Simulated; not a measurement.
## Transmission past a defect: armchair GaN nanoribbon (N = 3, H edges), Au in place of one Ga

Aim: how much does this defect scatter, and at which energies?

Method: DFT PBE, plane waves, PAW; relaxation of a wire's period, in the first sound run; inputs show where later runs differ.

Most raw output is cut from this account.

## (1) The structure

The cell holds 10 atoms: 3 Ga, 3 N and 4 H. Cell: a = 12.854 Å, b = 7.000 Å, c = 5.550 Å, α = 90.0°, β = 90.0°, γ = 90.0°. Vacuum lies along a and b. The structure's axis is c.

## (2) Relaxation of atoms and period

Band widths follow the bond lengths, so the wire is relaxed first. The atoms and the third cell vector are free; the box across stays fixed as vacuum. A Fermi-Dirac smearing is set since the result may be a metal. The pressure printed is a third of the stress's trace over the whole box, vacuum included; only the stress along the axis is relaxed.

Contents of input.yaml:

```yaml
crystal:
  lattice:
    - [12.854, 0.0, 0.0]
    - [0.0, 7.0, 0.0]
    - [0.0, 0.0, 5.55]
  atoms:
    - { symbol: Ga, position: [0.375371003, 0.5, 0.0] }
    - { symbol: Ga, position: [0.624654805, 0.5, 0.0] }
    - { symbol: "N", position: [0.375371003, 0.5, 0.333333333] }
    - { symbol: "N", position: [0.624654805, 0.5, 0.333333333] }
    - { symbol: H, position: [0.306649522, 0.5, 0.425225225] }
    - { symbol: H, position: [0.693376285, 0.5, 0.425225225] }
    - { symbol: Ga, position: [0.500012904, 0.5, 0.5] }
    - { symbol: "N", position: [0.500012904, 0.5, 0.833333333] }
    - { symbol: H, position: [0.272288782, 0.5, 0.862162162] }
    - { symbol: H, position: [0.727737026, 0.5, 0.862162162] }
kpoints:
  mp_grid: { grid: [1, 1, 15] }
scf:
  occupations: { method: fermi_dirac, width: 0.05 }
hamiltonian:
  xc: pbe
relax:
  cell: { fix: [a, b, alpha, beta, gamma] }
  max_steps: 60
```

The run is started by

```console
$ dft run input.yaml --threads 4 --pin off --max-ram 16384MiB --backend cpu --events-out ev --progress --plain --runs-dir out
```

The job ended after 40 s (4 threads of Arm Neoverse N1, shared host; peak memory 0.82 GiB; 2.5 min of CPU time).

The steps of the relaxation:

| step | energy less that of the first step (eV) | largest force component (eV/Å) | pressure (GPa) | volume (Å³) |
| --- | --- | --- | --- | --- |
| 1 | 0.0000 | 0.6385 | 0.00 | 499.38 |
| 2 | -0.0937 | 0.2465 | -0.02 | 500.69 |
| 3 | -0.1017 | 0.1047 | 0.03 | 502.44 |
| 4 | -0.1021 | 0.0425 | 0.03 | 502.89 |
| 5 | -0.1020 | 0.0223 | 0.05 | 503.43 |
| 6 | -0.1021 | 0.0041 | 0.04 | 503.39 |
| 7* | -0.1042 | 0.0035 | 0.05 | 503.39 |

Relaxation steps marked * repeat the geometry before them on a plane-wave basis chosen anew for their cell, so energy and pressure can jump there.

The run keeps the 4 symmetry operations that it works with, so distortions that break them were not tested.

| cell as run | before | after | change |
| --- | --- | --- | --- |
| c (Å) | 5.550 | 5.595 | +0.8 % |

The atoms that moved most (Å, along periodic axes as changes of fractional coordinates times the final cell, across vacuum about the mean position):

| atom | dx | dy | dz | length |
| --- | --- | --- | --- | --- |
| H5 | 0.062 | 0.000 | -0.040 | 0.074 |
| H6 | -0.062 | 0.000 | -0.040 | 0.074 |
| N4 | -0.065 | 0.000 | -0.027 | 0.071 |
| N3 | 0.065 | 0.000 | -0.027 | 0.071 |
| Ga7 | 0.000 | 0.000 | 0.054 | 0.054 |
| H9 | -0.051 | 0.000 | 0.013 | 0.052 |
| H10 | 0.051 | 0.000 | 0.013 | 0.052 |
| N8 | 0.000 | 0.000 | 0.041 | 0.041 |

The relaxed structure:

```cif
data_structure
_symmetry_space_group_name_H-M 'P 1'
_symmetry_Int_Tables_number 1
_cell_length_a 12.8540
_cell_length_b 7.0000
_cell_length_c 5.5946
_cell_angle_alpha 90.000
_cell_angle_beta 90.000
_cell_angle_gamma 90.000
_cell_volume 503.39
loop_
_atom_site_label
_atom_site_type_symbol
_atom_site_fract_x
_atom_site_fract_y
_atom_site_fract_z
_atom_site_occupancy
Ga1 Ga 0.37381 0.50000 0.00112 1
Ga2 Ga 0.62621 0.50000 0.00112 1
N3 N 0.38044 0.50000 0.32850 1
N4 N 0.61958 0.50000 0.32850 1
H5 H 0.31151 0.50000 0.41812 1
H6 H 0.68852 0.50000 0.41812 1
Ga7 Ga 0.50001 0.50000 0.50973 1
N8 N 0.50001 0.50000 0.84067 1
H9 H 0.26834 0.50000 0.86444 1
H10 H 0.73168 0.50000 0.86444 1
```

This step gave:

- cell length along the wire: 5.595 Å

The cell's length comes to 5.595 Å with spin left out.

## (3) Bands of the perfect wire

This step: DFT PBE, plane waves, PAW; channels and complex bands of a perfect wire.

At the relaxed period the Bloch states of the perfect wire are found at each energy: those that move forward count the open channels, and those that decay describe how a disturbance dies away inside the wire itself. An energy step of 0.035 eV is under the 0.039 eV that the program asks for its thermal average at 300 K.

Contents of input.yaml:

```yaml
crystal:
  lattice:
    - [12.854, 0.0, 0.0]
    - [0.0, 7.0, 0.0]
    - [0.0, 0.0, 5.5946143094]
  atoms:
    - { symbol: Ga, position: [0.373812837, 0.5, 0.00112218] }
    - { symbol: Ga, position: [0.626212971, 0.5, 0.00112218] }
    - { symbol: "N", position: [0.380441043, 0.5, 0.32850313] }
    - { symbol: "N", position: [0.619584765, 0.5, 0.32850313] }
    - { symbol: H, position: [0.31150504, 0.5, 0.418122411] }
    - { symbol: H, position: [0.688520767, 0.5, 0.418122411] }
    - { symbol: Ga, position: [0.500012904, 0.5, 0.509731528] }
    - { symbol: "N", position: [0.500012904, 0.5, 0.840669229] }
    - { symbol: H, position: [0.268342206, 0.5, 0.864439287] }
    - { symbol: H, position: [0.731683601, 0.5, 0.864439287] }
kpoints:
  mp_grid: { grid: [1, 1, 15] }
scf:
  occupations: { method: fermi_dirac, width: 0.05 }
hamiltonian:
  xc: pbe
output:
  transmission:
    e_range: [-1.26, 1.26]
    de: 0.035
    kmesh: [1, 1]
    reduced_basis: true
    leads: [[0, 0]]
basis:
  ecutwfc: "350 eV"
```

The job ended after 2.6 min (4 threads; peak memory 0.97 GiB; 8.6 min of CPU time).

This step gave:

* channels at the energy nearest the Fermi level, one spin: 0
* slowest decay in the lead at the energy nearest the Fermi level: 0.404 Å⁻¹
* band gap: 3.631 eV

The open channels of the lead, one spin stays at 0 for energy from -1.26 to 1.26 eV.

The slowest values at each energy, most degenerate partners merged, listed up to 1.5 1/Å. The Im kz of the slowest decaying states by energy, zero at the Fermi level:

| energy (eV) | decay 1 (Å⁻¹) | decay 2 (Å⁻¹) | decay 3 (Å⁻¹) | decay 4 (Å⁻¹) |
| --- | --- | --- | --- | --- |
| -1.26 | 0.310 | 0.403 | 0.411 | 0.564 |
| -1.16 | 0.332 | 0.405 | 0.414 | 0.573 |
| -1.05 | 0.352 | 0.407 | 0.416 | 0.581 |
| -0.94 | 0.369 | 0.408 | 0.418 | 0.588 |
| -0.84 | 0.385 | 0.409 | 0.419 | 0.595 |
| -0.77 | 0.395 | 0.409 | 0.420 | 0.600 |
| -0.67 | 0.408 | 0.409 | 0.421 | 0.606 |
| -0.56 | 0.409 | 0.419 | 0.421 | 0.612 |
| -0.46 | 0.409 | 0.421 | 0.430 | 0.617 |
| -0.35 | 0.408 | 0.420 | 0.439 | 0.622 |
| -0.24 | 0.408 | 0.419 | 0.448 | 0.627 |
| -0.14 | 0.406 | 0.418 | 0.456 | 0.631 |
| -0.04 | 0.405 | 0.416 | 0.462 | 0.635 |
| 0.00 | 0.404 | 0.415 | 0.465 | 0.637 |
| 0.04 | 0.403 | 0.414 | 0.467 | 0.636 |
| 0.14 | 0.401 | 0.412 | 0.472 | 0.631 |
| 0.24 | 0.399 | 0.408 | 0.477 | 0.625 |
| 0.35 | 0.396 | 0.405 | 0.481 | 0.619 |
| 0.46 | 0.393 | 0.401 | 0.485 | 0.612 |
| 0.56 | 0.389 | 0.396 | 0.488 | 0.604 |
| 0.67 | 0.385 | 0.390 | 0.491 | 0.596 |
| 0.77 | 0.381 | 0.384 | 0.492 | 0.586 |
| 0.84 | 0.378 | 0.380 | 0.493 | 0.580 |
| 0.94 | 0.373 | 0.373 | 0.494 | 0.569 |
| 1.05 | 0.364 | 0.368 | 0.494 | 0.557 |
| 1.16 | 0.355 | 0.362 | 0.494 | 0.545 |
| 1.26 | 0.344 | 0.355 | 0.493 | 0.531 |

By hand: a barrier of this wire, of length L, would pass T ∝ exp(−2κL) at this energy; with κ = 0.404 Å⁻¹ one decade takes ln 10 / (2κ) = 2.85 Å.

At the computed energy nearest the Fermi level there are 0 channels a spin; the gap is 3.63 eV.

## (4) Relaxation of the scattering region

This step: DFT PBE, plane waves, PAW; relaxation of a junction in a wire, ends held.

System of this step: armchair GaN nanoribbon (N = 3, H edges), Au in place of one Ga. The cell holds 70 atoms: 20 Ga, 21 N, 28 H and 1 Au. Its edges and angles: a = 12.854 Å, b = 7.000 Å, c = 39.162 Å, α = 90.0°, β = 90.0°, γ = 90.0°. Regions: held atoms, 40 atoms (12 Ga, 12 N and 16 H); free atoms, 30 atoms (8 Ga, 9 N, 12 H and 1 Au). Vacuum lies along a and b. The structure's axis is c.

30 atoms at the defect are free to relax, while 40 stay where the perfect wire has them, so that the ends still repeat as a lead. The cutoff is set under the files' recommended one to save time.

Contents of input.yaml:

```yaml
crystal:
  lattice:
    - [12.854, 0.0, 0.0]
    - [0.0, 7.0, 0.0]
    - [0.0, 0.0, 39.1623001656]
  atoms:
    - { symbol: Ga, position: [0.373812837, 0.5, 0.000160311] }
    - { symbol: Ga, position: [0.626212971, 0.5, 0.000160311] }
    - { symbol: "N", position: [0.380441043, 0.5, 0.046929019] }
    - { symbol: "N", position: [0.619584765, 0.5, 0.046929019] }
    - { symbol: H, position: [0.31150504, 0.5, 0.059731773] }
    - { symbol: H, position: [0.688520767, 0.5, 0.059731773] }
    - { symbol: Ga, position: [0.500012904, 0.5, 0.07281879] }
    - { symbol: "N", position: [0.500012904, 0.5, 0.120095604] }
    - { symbol: H, position: [0.268342206, 0.5, 0.123491327] }
    - { symbol: H, position: [0.731683601, 0.5, 0.123491327] }
    - { symbol: Ga, position: [0.373812837, 0.5, 0.143017454] }
    - { symbol: Ga, position: [0.626212971, 0.5, 0.143017454] }
    - { symbol: "N", position: [0.380441043, 0.5, 0.189786161] }
    - { symbol: "N", position: [0.619584765, 0.5, 0.189786161] }
    - { symbol: H, position: [0.31150504, 0.5, 0.202588916] }
    - { symbol: H, position: [0.688520767, 0.5, 0.202588916] }
    - { symbol: Ga, position: [0.500012904, 0.5, 0.215675933] }
    - { symbol: "N", position: [0.500012904, 0.5, 0.262952747] }
    - { symbol: H, position: [0.268342206, 0.5, 0.26634847] }
    - { symbol: H, position: [0.731683601, 0.5, 0.26634847] }
    - { symbol: Ga, position: [0.373812837, 0.5, 0.285874597] }
    - { symbol: Ga, position: [0.626212971, 0.5, 0.285874597] }
    - { symbol: "N", position: [0.380441043, 0.5, 0.332643304] }
    - { symbol: "N", position: [0.619584765, 0.5, 0.332643304] }
    - { symbol: H, position: [0.31150504, 0.5, 0.345446059] }
    - { symbol: H, position: [0.688520767, 0.5, 0.345446059] }
    - { symbol: Ga, position: [0.500012904, 0.5, 0.358533075] }
    - { symbol: "N", position: [0.500012904, 0.5, 0.40580989] }
    - { symbol: H, position: [0.268342206, 0.5, 0.409205612] }
    - { symbol: H, position: [0.731683601, 0.5, 0.409205612] }
    - { symbol: Ga, position: [0.373812837, 0.5, 0.42873174] }
    - { symbol: Ga, position: [0.626212971, 0.5, 0.42873174] }
    - { symbol: "N", position: [0.380441043, 0.5, 0.475500447] }
    - { symbol: "N", position: [0.619584765, 0.5, 0.475500447] }
    - { symbol: H, position: [0.31150504, 0.5, 0.488303202] }
    - { symbol: H, position: [0.688520767, 0.5, 0.488303202] }
    - { symbol: Au, position: [0.500012904, 0.5, 0.501390218], spin: 0.3 }
    - { symbol: "N", position: [0.500012904, 0.5, 0.548667033] }
    - { symbol: H, position: [0.268342206, 0.5, 0.552062755] }
    - { symbol: H, position: [0.731683601, 0.5, 0.552062755] }
    - { symbol: Ga, position: [0.373812837, 0.5, 0.571588883] }
    - { symbol: Ga, position: [0.626212971, 0.5, 0.571588883] }
    - { symbol: "N", position: [0.380441043, 0.5, 0.61835759] }
    - { symbol: "N", position: [0.619584765, 0.5, 0.61835759] }
    - { symbol: H, position: [0.31150504, 0.5, 0.631160344] }
    - { symbol: H, position: [0.688520767, 0.5, 0.631160344] }
    - { symbol: Ga, position: [0.500012904, 0.5, 0.644247361] }
    - { symbol: "N", position: [0.500012904, 0.5, 0.691524176] }
    - { symbol: H, position: [0.268342206, 0.5, 0.694919898] }
    - { symbol: H, position: [0.731683601, 0.5, 0.694919898] }
    - { symbol: Ga, position: [0.373812837, 0.5, 0.714446026] }
    - { symbol: Ga, position: [0.626212971, 0.5, 0.714446026] }
    - { symbol: "N", position: [0.380441043, 0.5, 0.761214733] }
    - { symbol: "N", position: [0.619584765, 0.5, 0.761214733] }
    - { symbol: H, position: [0.31150504, 0.5, 0.774017487] }
    - { symbol: H, position: [0.688520767, 0.5, 0.774017487] }
    - { symbol: Ga, position: [0.500012904, 0.5, 0.787104504] }
    - { symbol: "N", position: [0.500012904, 0.5, 0.834381318] }
    - { symbol: H, position: [0.268342206, 0.5, 0.837777041] }
    - { symbol: H, position: [0.731683601, 0.5, 0.837777041] }
    - { symbol: Ga, position: [0.373812837, 0.5, 0.857303169] }
    - { symbol: Ga, position: [0.626212971, 0.5, 0.857303169] }
    - { symbol: "N", position: [0.380441043, 0.5, 0.904071876] }
    - { symbol: "N", position: [0.619584765, 0.5, 0.904071876] }
    - { symbol: H, position: [0.31150504, 0.5, 0.91687463] }
    - { symbol: H, position: [0.688520767, 0.5, 0.91687463] }
    - { symbol: Ga, position: [0.500012904, 0.5, 0.929961647] }
    - { symbol: "N", position: [0.500012904, 0.5, 0.977238461] }
    - { symbol: H, position: [0.268342206, 0.5, 0.980634184] }
    - { symbol: H, position: [0.731683601, 0.5, 0.980634184] }
magnetization:
  spin_polarized: true
kpoints:
  mp_grid: { grid: [1, 1, 1] }
scf:
  occupations: { method: fermi_dirac, width: 0.1 }
hamiltonian:
  xc: pbe
relax:
  constraints:
    - { sites: [0, 1, 2, 3, 4, 5, 6, 7, 8, 9, 10, 11, 12, 13, 14, 15, 16, 17, 18, 19, 50, 51, 52, 53, 54, 55, 56, 57, 58, 59, 60, 61, 62, 63, 64, 65, 66, 67, 68, 69] }
  f_tol: 0.06
  max_steps: 35
basis:
  ecutwfc: "350 eV"
```

It took 11 min on 4 threads; peak memory 4.2 GiB; 44 min of CPU time.

Step by step:

| step | energy less that of the first step (eV) | largest force component (eV/Å) |
| --- | --- | --- |
| 1 | 0.0000 | 4.4900 |
| 2 | -1.3175 | 2.1268 |
| 3 | -1.6272 | 0.8796 |
| 4 | -1.7503 | 0.2675 |
| 5 | -1.7962 | 0.1211 |
| 6 | -1.8060 | 0.0566 |

The run keeps the 4 symmetry operations that it works with, so distortions that break them were not tested.

The atoms that moved most (Å):

| atom | dx | dy | dz | length |
| --- | --- | --- | --- | --- |
| N38 | 0.000 | 0.000 | 0.339 | 0.339 |
| H46 | 0.028 | 0.000 | 0.237 | 0.239 |
| H45 | -0.028 | 0.000 | 0.237 | 0.239 |
| Au37 | 0.000 | 0.000 | 0.219 | 0.219 |
| Ga41 | -0.065 | 0.000 | 0.197 | 0.207 |
| Ga42 | 0.065 | 0.000 | 0.197 | 0.207 |
| N43 | -0.060 | 0.000 | 0.184 | 0.194 |
| N44 | 0.060 | 0.000 | 0.184 | 0.194 |

Numbers from this step:

| Quantity | Value |
| --- | --- |
| energy at zero smearing | -97314.3923 eV |

The largest force component on a free atom ends at 0.057 eV/Å, under the limit of 0.06. Au ends nearest to N at 1.97 Å, N at 2.01 Å and N at 2.01 Å.

[end of part 1 of 2]

[Logs are printed without paths, hosts, clocks, repeated set-up lines and the standing remarks that a program may print on its own settings, such as how far it seeks lower states.]

[Hosts, paths, dates, database ids (printed as entryN), source tags and the programs' standing remarks are cut or masked in the printed files.]
